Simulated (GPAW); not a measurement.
# Calculated records

**Screening of a field by 1T-MnI2 monolayer**

The cell holds 3 atoms: 2 I and 1 Mn. Its edges and angles: a = 4.166 Å, b = 4.166 Å, c = 21.302 Å, α = 90.0°, β = 90.0°, γ = 120.0°. Vacuum lies along c.

```xyz
3
Lattice="4.1662 0.0000 0.0000 -2.0831 3.6080 0.0000 0.0000 0.0000 21.3021" Properties=species:S:1:pos:R:3
I     2.0831    1.2027    9.0000
Mn    0.0000    0.0000   10.6511
I     0.0000    2.4054   12.3021
```

| Item | Value |
| --- | --- |
| method | GPAW, PAW setups; slab in vacuum (and 2 further levels or steps) |
| program | GPAW 26.7.0 |
| settings of one run | mode pw, cutoff 400 eV, PBE, k mesh (9, 9), fermi-dirac smearing, smearing width 0.05 eV, nbands 160, dipole on, probe 6.8 Å, vac 9 Å, collinear spin, starting moments 0 4 0 μB |
| cost | 10 runs, 50 min in all on 1 thread of Arm Neoverse V2, shared host (the runs of this entry) |
| notes | One magnetic start was tried; another order may lie lower. The layer’s cell and atoms come from the relaxation; spin-orbit coupling and temperature are left out. |
| work function, upper and lower face (Fermi level placed in the gap by the smearing) | 4.882 and 4.889 eV |
| ionisation energy from the upper face (highest filled level on the mesh) | 5.47 eV |
| electron affinity from the upper face (lowest empty Kohn-Sham level on the mesh) | 4.27 eV |
| dipole along the normal | 7.0e-4 e Å |
| induced dipole per field | 0.443 e Å per V/Å |
| out-of-plane polarisability per area, α/(ε0 A) | 5.33 Å |

The field induces 0.443 e Å per V/Å, a polarisable thickness α/(ε0 A) of 5.33 Å beside 3.30 Å between the outermost nuclei. A perfect conductor would give the distance between its two image planes; a dielectric of thickness t gives t(1 - 1/ε). The levels nearest the Fermi level on the mesh lie 1.21 eV apart, so the slab is gapped there: the smearing puts the Fermi level inside the gap, and from either face the ionisation energy is the work function plus 0.59 eV. Both are Kohn-Sham levels on the mesh, and semilocal gaps are too small, so the affinity tends to come out too large and the ionisation energy too small.

[Logs are printed without paths, hosts, clocks, repeated set-up lines and the standing remarks that a program may print on its own settings, such as how far it seeks lower states.]

[Hosts, paths, dates, database ids (printed as entryN), source tags and the programs' standing remarks are cut or masked in the printed files.]
